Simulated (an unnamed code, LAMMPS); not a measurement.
**A faulty run on liquid (K,Li)2CO3 at 1100 K (102 atoms)**

Program: the unnamed code. The cell: 17 C, 51 O, 13 K and 21 Li.

input.yaml reads:

```yaml
crystal:
  lattice:
    - [11.45401, 0.0, 0.0]
    - [0.0, 11.45401, 0.0]
    - [0.0, 0.0, 11.45401]
  atoms:
    - { symbol: C, position: [0.67497, 0.189, 0.61096] }
    - { symbol: O, position: [0.65951, 0.16293, 0.71824] }
    - { symbol: O, position: [0.59459, 0.17723, 0.5325] }
    - { symbol: O, position: [0.75285, 0.26573, 0.58637] }
    - { symbol: C, position: [0.17248, 0.48146, 0.17192] }
    - { symbol: O, position: [0.23062, 0.43652, 0.08719] }
    - { symbol: O, position: [0.2325, 0.55338, 0.23408] }
    - { symbol: O, position: [0.06571, 0.49485, 0.16659] }
    - { symbol: C, position: [0.94486, 0.70639, 0.52348] }
    - { symbol: O, position: [0.05269, 0.68125, 0.48114] }
    - { symbol: O, position: [0.96141, 0.74641, 0.62226] }
    - { symbol: O, position: [0.85657, 0.63373, 0.51721] }
    - { symbol: C, position: [0.4609, 0.72182, 0.05345] }
    - { symbol: O, position: [0.43188, 0.63274, 0.10657] }
    - { symbol: O, position: [0.37971, 0.80417, 0.04566] }
    - { symbol: O, position: [0.56152, 0.72963, 0.99163] }
    - { symbol: C, position: [0.82125, 0.49828, 0.87097] }
    - { symbol: O, position: [0.87381, 0.4408, 0.78983] }
    [... 78 atom lines left out ...]
    - { symbol: Li, position: [0.28976, 0.70683, 0.18761] }
    - { symbol: Li, position: [0.95357, 0.33342, 0.07605] }
    - { symbol: Li, position: [0.30625, 0.82551, 0.80196] }
    - { symbol: Li, position: [0.19123, 0.92702, 0.03185] }
    - { symbol: Li, position: [0.78554, 0.6726, 0.68525] }
    - { symbol: Li, position: [0.55296, 0.2043, 0.82897] }
kpoints:
  mp_grid: { grid: [1, 1, 1] }
hamiltonian:
  xc: pbe
scf:
  occupations: { method: gaussian, width: 0.025 }
  max_iter: 50
output:
  forces: true
basis:
  ecutwfc: "40 Ry/bohr"
```

On the command line:

```console
dft run input.yaml --threads 8 --pin off --max-ram 15872MiB --backend cpu --events-out ev --progress --plain --runs-dir out
```

Output:

```text
Error: YAML parse error: error: line 119 column 12: unknown unit factor `Ry/bohr`
   --> <input>:119:12
    |
117 |   forces: true
118 | basis:
119 |   ecutwfc: "40 Ry/bohr"
    |            ^ unknown unit factor `Ry/bohr`
```

The job ended after 0.02 s (8 threads of Arm Neoverse V2, shared host; peak memory 0.022 GiB).

What is at fault here, and what would mend it?

A cutoff in the wrong unit: basis.ecutwfc = "40 Ry/bohr".

The fix is to take out basis.ecutwfc.

The program refused it before any cycle.

[Logs are printed without paths, hosts, clocks, repeated set-up lines and the standing remarks that a program may print on its own settings, such as how far it seeks lower states.]

[Hosts, paths, dates, database ids (printed as entryN), source tags and the programs' standing remarks are cut or masked in the printed files.]
